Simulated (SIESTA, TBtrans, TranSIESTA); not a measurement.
# Transport through Ir(111) with the stacking steps -, first of a series, part 2 of 4

How does the conductance change along a series of junctions, the first being Ir(111) with the stacking steps -? The current runs along the third cell vector; the first and last atoms are layers of the leads.

SIESTA 5.4.2, TranSIESTA 5.4.2 and TBtrans 5.4.2; PBE, numerical atomic orbitals (DZP), PseudoDojo norm-conserving files converted to PSML; Green functions with half-infinite leads (the session's first sound run).

So far. Step 2 (One principal layer of the lead): SIESTA lists orbital radii in bohr. The longest on the lead's atoms, 5.96 bohr, is 3.15 Å, so two such orbitals overlap up to 6.31 Å; the nearest atoms of layers two apart are 9.08 Å apart. The projectors of the pseudopotentials let the Hamiltonian reach a little farther than the overlap. Step 3 (Self-consistent junction, 0 V, 14 atoms, case reversed …): The open region is not held to a fixed charge; it ends 9.3e-4 electron over neutrality, which is small.

## 4. T(E) at 0 V, 14 atoms, case reversed stacking steps 1

This step: PBE, numerical atomic orbitals (DZP), PseudoDojo norm-conserving files converted to PSML; open system by non-equilibrium Green functions (TBtrans 5.4.2).

T(E) comes from the Green function of the saved Hamiltonian with both leads attached, energy by energy.

Input file TBT.fdf:

```
TS.Voltage 0 eV
%block TBT.k
  18 0 0 0.0
  0 18 0 0.0
  0 0 1 0.0
%endblock TBT.k
%block TBT.Contour.line
  from -1.02 eV to 1.02 eV
  delta 0.04 eV
  method mid-rule
%endblock TBT.Contour.line
TBT.T.Bulk true
TBT.DOS.Gf true
TBT.T.Eig 0
TBT.Elecs.Eta 0.0001 eV
%include DEV.fdf
```

On the command line:

```bash
OMP_NUM_THREADS=1 mpirun -n 4 tbtrans TBT.fdf > s0.tbt0.out
```

Output:

```text
[set-up: chosen lines alone; mixer, timer, moment and ruler lines and repeats of a warning are left out throughout]
                           *  WELCOME TO TBtrans  *
reinit: Reading from file TBT.fdf
reinit: System Label: DEV
tbt: Number of transport k-points = 164
tbt: Electronic temperature (reference)             =  300.0000 K
tbt: No applied bias
tbt:           >> Electrodes <<
tbt: >> Left
tbt:   Chemical shift                               =    0.000000 eV
tbt:   Electronic temperature                       =  300.000000 K
tbt:   Electrode self-energy imaginary Eta          =  0.1000E-03 eV
tbt: >> Right
tbt:   Chemical shift                               =    0.000000 eV
tbt:   Electronic temperature                       =  300.000000 K
tbt:   Electrode self-energy imaginary Eta          =  0.1000E-03 eV
ts:              >> TBtrans contour <<
 Left principal cell is perfect!
 Right principal cell is perfect!
Region (8): [A]-device
  [ 4 -- 11 ]
  [ 1 -- 3 ]
  [ 4 -- 5 ]
  [ 12 -- 14 ]
  [ 10 -- 11 ]
Region (5): [TRI] device region
tbt: [memory] sum of electrode and sparse: 7.843 MB
tbt: Estimated file size of DEV.TBT.nc: 8.592 MB
[...]
Currents (ensure entire Fermi function window):
Left -> Right, V [V] / I [A]:  0.00000     V /  0.00000     A
Left -> Right, V [V] / P [W]:  0.00000     V /  0.00000     W
```

It took 64 s on 4 MPI ranks of Arm Neoverse V1, shared host; peak memory 0.19 GiB.

This step gave:

```yaml
transmission_at_the_fermi_level: 1.368
open_channels_of_the_lead: 1.690
conductance: 1.352 G₀
conductance_per_area: 1.62e15 S/m²
thermopower: -4.400 μV/K
```

One spin. The transmission by energy, zero at the Fermi level:

energy (eV), transmission and a bar from the least value:
```
   -1.000       0.99 #######
   -0.920       1.05 #########
   -0.880       1.08 ##########
   -0.800       1.07 ##########
   -0.720       1.15 #############
   -0.640       1.20 ###############
   -0.600       1.17 ##############
   -0.560       1.20 ###############
   -0.520       1.15 #############
   -0.440       1.15 #############
   -0.360       1.16 ##############
   -0.320       1.12 ############
   -0.240       1.14 #############
   -0.160       1.14 #############
   -0.120       1.17 ##############
   -0.040       1.32 ###################
    0.000       1.37 #####################
    0.040       1.38 ######################
    0.120       1.41 #######################
    0.160       1.46 ########################
    0.240       1.42 #######################
    0.320       1.42 #######################
    0.360       1.53 ###########################
    0.440       1.61 ##############################
    0.520       1.48 #########################
    0.600       1.35 ####################
    0.640       1.48 #########################
    0.720       1.34 ####################
    0.800       1.19 ###############
    0.880       1.05 #########
    0.920       0.90 ####
    1.000       0.80
```

At the mean Fermi level; k in fractions of b1, b2. Transmission by k, the first 40 of 164 rows:

```
      k1         k2    weight       t
 -0.4444   5.81e-17  0.006173   1.613
 -0.3889   3.98e-17  0.006173   0.992
 -0.3333   2.59e-17  0.006173   1.952
 -0.2778   4.51e-17  0.006173   1.973
 -0.2222   2.90e-17  0.006173   1.961
 -0.1667   1.29e-17  0.006173   1.927
 -0.1111   1.45e-17  0.006173   1.847
-0.05556   7.26e-18  0.006173   1.685
       0          0  0.003086   1.415
     0.5  -7.20e-17  0.003086    1.63
 -0.4444    0.05556  0.006173   1.384
 -0.3889    0.05556  0.006173  0.9413
 -0.3333    0.05556  0.006173   2.755
 -0.2778    0.05556  0.006173   1.806
 -0.2222    0.05556  0.006173   1.948
 -0.1667    0.05556  0.006173   1.932
 -0.1111    0.05556  0.006173   1.894
-0.05556    0.05556  0.006173   1.814
       0    0.05556  0.006173   1.685
 0.05556    0.05556  0.006173   1.685
  0.1111    0.05556  0.006173   1.814
  0.1667    0.05556  0.006173   1.894
  0.2222    0.05556  0.006173   1.932
  0.2778    0.05556  0.006173   1.948
  0.3333    0.05556  0.006173   1.806
  0.3889    0.05556  0.006173   2.755
  0.4444    0.05556  0.006173  0.9413
     0.5    0.05556  0.006173   1.384
 -0.4444     0.1111  0.006173   0.991
 -0.3889     0.1111  0.006173   1.238
 -0.3333     0.1111  0.006173   1.157
 -0.2778     0.1111  0.006173   1.507
 -0.2222     0.1111  0.006173   1.265
 -0.1667     0.1111  0.006173   1.904
 -0.1111     0.1111  0.006173   1.909
-0.05556     0.1111  0.006173   1.894
       0     0.1111  0.006173   1.847
 0.05556     0.1111  0.006173   1.814
  0.1111     0.1111  0.006173   1.847
  0.1667     0.1111  0.006173   1.894
```

Mulliken DOS an atom, one spin over height of the atomic layer and energy from the Fermi level.

Values in states/eV, 22 rows by 8 columns, each cell a mean:
```
0.64 0.57 0.64 0.64 0.57 0.59 0.53 0.54
0.78 0.72 0.82 0.82 0.72 0.72 0.69 0.76
0.90 0.85 0.98 0.98 0.85 0.84 0.84 0.92
0.92 0.84 0.77 0.77 0.84 0.86 0.84 0.88
0.86 0.84 0.81 0.81 0.84 0.80 0.87 0.97
0.79 0.78 0.78 0.78 0.78 0.73 0.74 0.81
0.71 0.72 0.71 0.71 0.72 0.66 0.65 0.71
0.67 0.71 0.72 0.72 0.72 0.63 0.58 0.61
0.56 0.57 0.62 0.62 0.57 0.52 0.49 0.50
0.68 0.64 0.66 0.66 0.64 0.64 0.69 0.76
0.56 0.54 0.60 0.60 0.54 0.53 0.51 0.53
0.47 0.52 0.64 0.64 0.52 0.45 0.49 0.51
0.42 0.46 0.58 0.58 0.46 0.40 0.42 0.42
0.31 0.33 0.44 0.44 0.33 0.29 0.33 0.33
0.35 0.42 0.46 0.46 0.42 0.33 0.37 0.38
0.46 0.53 0.50 0.50 0.53 0.44 0.45 0.48
0.60 0.47 0.50 0.50 0.47 0.57 0.57 0.60
0.57 0.51 0.52 0.52 0.50 0.54 0.55 0.60
0.57 0.49 0.48 0.48 0.49 0.55 0.54 0.58
0.79 1.27 2.17 2.17 1.27 0.74 0.61 0.48
0.42 0.38 0.37 0.37 0.38 0.40 0.43 0.43
0.45 0.50 0.40 0.40 0.50 0.43 0.40 0.43
```
Columns: height of the atomic layer (Å) from 7.82 to 23.5; rows upwards: energy from the Fermi level (eV) from -1 to 1.

One spin. Open channels of the lead against energy, zero at the Fermi level:

```
energy (eV)  open channels of the lead
     -1.000                       1.54
     -0.960                       1.54
     -0.880                       1.50
     -0.840                       1.50
     -0.800                       1.50
     -0.720                       1.54
     -0.680                       1.59
     -0.640                       1.65
     -0.560                       1.71
     -0.520                       1.63
     -0.440                       1.52
     -0.400                       1.56
     -0.360                       1.52
     -0.280                       1.45
     -0.240                       1.45
     -0.200                       1.45
     -0.120                       1.45
     -0.080                       1.52
     -0.040                       1.58
      0.000                       1.69
      0.040                       1.69
      0.080                       1.71
      0.120                       1.75
      0.200                       1.78
      0.240                       1.78
      0.280                       1.75
      0.360                       1.87
      0.400                       1.86
      0.440                       1.99
      0.520                       2.04
      0.560                       1.97
      0.640                       2.02
      0.680                       1.97
      0.720                       1.91
      0.800                       1.75
      0.840                       1.69
      0.880                       1.56
      0.960                       1.25
      1.000                       1.16
```

One spin; device region. Table of density of states, device by energy, zero at the Fermi level; read off at these points:

```
energy (eV)  density of states, device (states/eV)
     -1.000                                   4.04
     -0.960                                   3.15
     -0.880                                   3.31
     -0.840                                   3.15
     -0.800                                   17.4
     -0.720                                   3.43
     -0.680                                   4.85
     -0.640                                   4.57
     -0.560                                   4.26
     -0.520                                   4.38
     -0.440                                   3.95
     -0.400                                   3.84
     -0.360                                   3.62
     -0.280                                   2.87
     -0.240                                   2.80
     -0.200                                   2.77
     -0.120                                   4.63
     -0.080                                   3.67
     -0.040                                   4.64
      0.000                                   4.31
      0.040                                   4.22
      0.080                                   4.69
      0.120                                   5.48
      0.200                                   4.66
      0.240                                   4.30
      0.280                                   4.42
      0.360                                   5.43
      0.400                                   5.31
      0.440                                   5.90
      0.520                                   6.41
      0.560                                   6.37
      0.640                                   6.75
      0.680                                   6.73
      0.720                                   6.63
      0.760                                   7.43
      0.800                                   7.28
      0.840                                   6.23
      0.880                                   6.11
      0.960                                   4.87
      1.000                                   4.23
```

The conductance is 1.35 G0. By hand: With G0 = 2e²/h = 77.48 µS, G = 1.35 × 77.48 µS = 105 µS, a resistance of 9.54 kΩ a cell. Mott's formula S = −(π²k²T/3e) d ln T/dE has the factor 7.33 µV/K × eV at 300 K; T(−0.05 eV) = 1.310 and T(+0.05 eV) = 1.385 give a slope of 0.561 per eV and S ≈ -4.11 µV/K, against -4.40 from the full integral. Per area that is a resistance of 6.2e-4 Ω µm², or 0.112 fΩ m² once the contact resistance of the lead's 1.650 channels (thermal mean) is taken off.

## 5. Self-consistent junction, 0 V, 16 atoms, case reversed stacking steps 2

This step: PBE, numerical atomic orbitals (DZP), PseudoDojo norm-conserving files converted to PSML; open system by non-equilibrium Green functions (TranSIESTA 5.4.2).

System of this step: Ir(111) with the stacking steps - -. The cell holds 16 atoms: 16 Ir. Cell: a = 2.737 Å, b = 2.737 Å, c = 35.750 Å, α = 90.0°, β = 90.0°, γ = 60.0°. Regions: left electrode layer, 3 atoms (3 Ir); scattering region, 10 atoms (10 Ir); right electrode layer, 3 atoms (3 Ir). The structure's axis is c.

Changed here: reversed stacking steps 2.

Input file DEV.fdf:

```
SystemLabel DEV
NumberOfAtoms 16
NumberOfSpecies 1
%block ChemicalSpeciesLabel
  1 77 Ir
%endblock ChemicalSpeciesLabel
LatticeConstant 1.0 Ang
%block LatticeVectors
  2.736503 0.000000 0.000000
  1.368252 2.369881 0.000000
  0.000000 0.000000 35.749529
%endblock LatticeVectors
AtomicCoordinatesFormat Ang
%block AtomicCoordinatesAndAtomicSpecies
  0.000000 0.000000 1.117173 1
  1.368252 0.789960 3.351518 1
  2.736503 1.579921 5.585864 1
  0.000000 0.000000 7.820209 1
  1.368252 0.789960 10.054555 1
  2.736503 1.579921 12.288900 1
  1.368252 0.789960 14.523246 1
  0.000000 0.000000 16.757592 1
  1.368252 0.789960 18.991937 1
  2.736503 1.579921 21.226283 1
  0.000000 0.000000 23.460628 1
  1.368252 0.789960 25.694974 1
  2.736503 1.579921 27.929319 1
  0.000000 0.000000 30.163665 1
  1.368252 0.789960 32.398010 1
  2.736503 1.579921 34.632356 1
%endblock AtomicCoordinatesAndAtomicSpecies
XC.Functional GGA
XC.Authors PBE
PAO.BasisSize DZP
PAO.EnergyShift 0.01 Ry
PAO.SplitNorm 0.15
Mesh.Cutoff 300 Ry
ElectronicTemperature 300 K
Spin non-polarized
MaxSCFIterations 200
SCF.MustConverge true
SCF.DM.Tolerance 0.002
SCF.H.Tolerance 0.03 eV
TS.SCF.DM.Tolerance 0.0001
TS.SCF.H.Tolerance 2.205e-04 Ry
SCF.Mixer.Method Pulay
SCF.Mixer.Weight 0.05
SCF.Mixer.History 10
WriteMullikenPop 1
%block kgrid.MonkhorstPack
  10 0 0 0.0
  0 10 0 0.0
  0 0 2 0.0
%endblock kgrid.MonkhorstPack
%block TS.Elecs
  Left
  Right
%endblock TS.Elecs
%block TS.Elec.Left
  HS ELEC.TSHS
  DM-init bulk
  chemical-potential Left
  semi-inf-direction -A3
  electrode-position 1
  bulk true
  Eta 0.0001 eV
  Out-of-core true
  tbt.Out-of-core false
%endblock TS.Elec.Left
%block TS.Elec.Right
  HS ELEC.TSHS
  DM-init bulk
  chemical-potential Right
  semi-inf-direction +A3
  electrode-position end -1
  bulk true
  Eta 0.0001 eV
  Out-of-core true
  tbt.Out-of-core false
%endblock TS.Elec.Right
%block TS.ChemPots
  Left
  Right
%endblock TS.ChemPots
%block TS.ChemPot.Left
  mu V/2
  contour.eq
    begin
      C-Left
      T-Left
    end
%endblock TS.ChemPot.Left
%block TS.Contour.C-Left
  part circle
  from -120.0 eV + V/2 to -10 kT + V/2
  points 40
  method g-legendre
%endblock TS.Contour.C-Left
%block TS.Contour.T-Left
  part tail
  from prev to inf
  points 10
  method g-fermi
%endblock TS.Contour.T-Left
%block TS.ChemPot.Right
  mu -V/2
  contour.eq
    begin
      C-Right
      T-Right
    end
%endblock TS.ChemPot.Right
%block TS.Contour.C-Right
  part circle
  from -120.0 eV - V/2 to -10 kT - V/2
  points 40
  method g-legendre
%endblock TS.Contour.C-Right
%block TS.Contour.T-Right
  part tail
  from prev to inf
  points 10
  method g-fermi
%endblock TS.Contour.T-Right
TS.Elecs.Neglect.Principal true
TS.Contours.Eq.Pole 2.5 eV
%block TS.Contours.nEq
  neq
%endblock TS.Contours.nEq
%block TS.Contour.nEq.neq
  part line
  from -|V|/2 - 5 kT to |V|/2 + 5 kT
  delta 0.02 eV
  method mid-rule
%endblock TS.Contour.nEq.neq
Diag.ParallelOverK true
SaveElectrostaticPotential true
DM.UseSaveDM true
SolutionMethod transiesta
TS.Voltage 0 eV
TS.SCF.dQ.Converge false
TS.Contours.nEq.Eta 0.005 eV
```

On the command line:

```bash
OMP_NUM_THREADS=1 mpirun -n 4 siesta DEV.fdf > s1.scf0.out
```

Output:

```text
[...]
initatomlists: Number of atoms, orbitals, and projectors:     16   304   512
siesta: k-grid: Number of k-points = 116
ts: Voltage                                         =    0.0000 Volts
Attempting to read DM, EDM from TSDE file... Failed...
Attempting to read DM from file... Failed...
InitMesh: MESH = 30 x 30 x 384 = 345600
[...]
iscf     Eharris(eV)        E_KS(eV)     FreeEng(eV)     dDmax    Ef(eV) dHmax(eV)
[...]
ts-scf:   12   -56306.892187   -56306.883068   -56306.883068  0.000144 -2.567553  0.008485
[...]
ts-scf:   14   -56306.907047   -56306.898556   -56306.898556  0.000139 -2.567553  0.002604
ts-q:   169.505    50.506     0.495    50.506     0.495  0.111E-02
ts-scf:   15   -56306.892450   -56306.895515   -56306.895515  0.000045 -2.567553  0.002232
[...]
SCF Convergence by DM+H criterion
max |DM_out - DM_in|         :     0.0000454040
max |H_out - H_in|      (eV) :     0.0022323426
     Q(TS) - Q(dev)          :     0.0011108073
SCF cycle converged after 15 iterations
Total charge                  [Q]  :    272.00111
Excess charge                [dQ]  :  1.11081E-03
siesta:         Total =  -50119.077960
siesta:         Fermi =      -2.567553
Job completed
```

Run time: 2.8 min. Hardware: 4 MPI ranks; peak memory 0.97 GiB.

The open region is not held to a fixed charge; it ends 0.0011 electron over neutrality, which is small.

## 6. Transmission at zero bias, 16 atoms, case reversed stacking steps 2

This step: PBE, numerical atomic orbitals (DZP), PseudoDojo norm-conserving files converted to PSML; open system by non-equilibrium Green functions (TBtrans 5.4.2).

TBT.fdf is that of step 4.

On the command line:

```bash
OMP_NUM_THREADS=1 mpirun -n 4 tbtrans TBT.fdf > s1.tbt0.out
```

Output:

```text
[set-up: chosen lines alone; mixer, timer, moment and ruler lines and repeats of a warning are left out throughout]
                           *  WELCOME TO TBtrans  *
reinit: Reading from file TBT.fdf
reinit: System Label: DEV
tbt: Number of transport k-points = 164
tbt: Electronic temperature (reference)             =  300.0000 K
tbt: No applied bias
tbt:           >> Electrodes <<
tbt: >> Left
tbt:   Chemical shift                               =    0.000000 eV
tbt:   Electronic temperature                       =  300.000000 K
[...]
tbt:   Electronic temperature                       =  300.000000 K
tbt:   Electrode self-energy imaginary Eta          =  0.1000E-03 eV
ts:              >> TBtrans contour <<
 Left principal cell is perfect!
 Right principal cell is perfect!
Region (10): [A]-device
  [ 4 -- 13 ]
  [ 1 -- 3 ]
  [ 4 -- 5 ]
  [ 14 -- 16 ]
  [ 12 -- 13 ]
Region (6): [TRI] device region
tbt: [memory] sum of electrode and sparse: 8.732 MB
tbt: Estimated file size of DEV.TBT.nc: 9.805 MB
[...]
Currents (ensure entire Fermi function window):
Left -> Right, V [V] / I [A]:  0.00000     V /  0.00000     A
Left -> Right, V [V] / P [W]:  0.00000     V /  0.00000     W
```

It took 66 s on 4 MPI ranks; peak memory 0.25 GiB.

One spin. Transmission against energy, zero at the Fermi level:

```
energy (eV)  transmission
     -1.000          1.06
     -0.960          1.07
     -0.880          1.09
     -0.840          1.10
     -0.800          1.11
     -0.720          1.17
     -0.680          1.15
     -0.640          1.21
     -0.560          1.21
     -0.520          1.17
     -0.440          1.13
     -0.400          1.17
     -0.360          1.19
     -0.280          1.23
     -0.240          1.25
     -0.200          1.26
     -0.120          1.25
     -0.080          1.32
     -0.040          1.36
      0.000          1.41
      0.040          1.44
      0.080          1.44
      0.120          1.47
      0.200          1.53
      0.240          1.53
      0.280          1.53
      0.360          1.60
      0.400          1.58
      0.440          1.63
      0.520          1.52
      0.560          1.47
      0.640          1.56
      0.680          1.46
      0.720          1.36
      0.800          1.21
      0.840          1.15
      0.880          1.10
      0.960         0.867
      1.000         0.844
```

The conductance is 1.40 G0, 3.4 % over that of the case reversed stacking steps 1. Per area that is a resistance of 6.0e-4 Ω µm², or 0.0916 fΩ m² once the contact resistance of the lead's 1.650 channels (thermal mean) is taken off.

## 7. The junction at zero bias, 15 atoms, case reversed stacking steps 3

This step: PBE, numerical atomic orbitals (DZP), PseudoDojo norm-conserving files converted to PSML; open system by non-equilibrium Green functions (TranSIESTA 5.4.2).

System of this step: Ir(111) with the stacking steps - - -. The cell holds 15 atoms: 15 Ir. Cell: a = 2.737 Å, b = 2.737 Å, c = 33.515 Å, α = 90.0°, β = 90.0°, γ = 60.0°. Regions: left electrode layer, 3 atoms (3 Ir); scattering region, 9 atoms (9 Ir); right electrode layer, 3 atoms (3 Ir). The structure's axis is c.

Changed here: reversed stacking steps 3.

DEV.fdf, as its differences from that of step 5:

```diff
@@ -1,3 +1,3 @@
 SystemLabel DEV
-NumberOfAtoms 16
+NumberOfAtoms 15
 NumberOfSpecies 1
@@ -10,3 +10,3 @@
   1.368252 2.369881 0.000000
-  0.000000 0.000000 35.749529
+  0.000000 0.000000 33.515183
 %endblock LatticeVectors
@@ -22,10 +22,9 @@
   0.000000 0.000000 16.757592 1
-  1.368252 0.789960 18.991937 1
-  2.736503 1.579921 21.226283 1
-  0.000000 0.000000 23.460628 1
-  1.368252 0.789960 25.694974 1
-  2.736503 1.579921 27.929319 1
-  0.000000 0.000000 30.163665 1
-  1.368252 0.789960 32.398010 1
-  2.736503 1.579921 34.632356 1
+  2.736503 1.579921 18.991937 1
+  0.000000 0.000000 21.226283 1
+  1.368252 0.789960 23.460628 1
+  2.736503 1.579921 25.694974 1
+  0.000000 0.000000 27.929319 1
+  1.368252 0.789960 30.163665 1
+  2.736503 1.579921 32.398010 1
 %endblock AtomicCoordinatesAndAtomicSpecies
```

On the command line:

```bash
OMP_NUM_THREADS=1 mpirun -n 4 siesta DEV.fdf > s2.scf0.out
```

Output:

```text
[...]
initatomlists: Number of atoms, orbitals, and projectors:     15   285   480
siesta: k-grid: Number of k-points = 116
ts: Voltage                                         =    0.0000 Volts
Attempting to read DM, EDM from TSDE file... Failed...
Attempting to read DM from file... Failed...
InitMesh: MESH = 30 x 30 x 360 = 324000
[...]
iscf     Eharris(eV)        E_KS(eV)     FreeEng(eV)     dDmax    Ef(eV) dHmax(eV)
[...]
ts-scf:   10   -53174.432296   -53174.432097   -53174.432097  0.000092 -2.568342  0.036495
[...]
ts-scf:   12   -53174.484139   -53174.465416   -53174.465416  0.000248 -2.568342  0.016542
ts-q:   152.506    50.506     0.494    50.506     0.494  0.966E-03
ts-scf:   13   -53174.475302   -53174.470452   -53174.470452  0.000062 -2.568342  0.001571
[...]
SCF Convergence by DM+H criterion
max |DM_out - DM_in|         :     0.0000615371
max |H_out - H_in|      (eV) :     0.0015710058
     Q(TS) - Q(dev)          :     0.0009659080
SCF cycle converged after 13 iterations
Total charge                  [Q]  :    255.00097
Excess charge                [dQ]  :  9.65908E-04
siesta:         Total =  -46986.652896
siesta:         Fermi =      -2.568342
Job completed
```

Elapsed: 2.4 min, on 4 MPI ranks; peak memory 0.95 GiB.

The open region is not held to a fixed charge; it ends 9.7e-4 electron over neutrality, which is small.

(Part 2 of 4 ends here.)

[Logs are printed without paths, hosts, clocks, repeated set-up lines and the standing remarks that a program may print on its own settings, such as how far it seeks lower states.]

[Hosts, paths, dates, database ids (printed as entryN), source tags and the programs' standing remarks are cut or masked in the printed files.]

[The hand estimate by Mott's formula is printed only where it lies within 25 % of the full integral.]
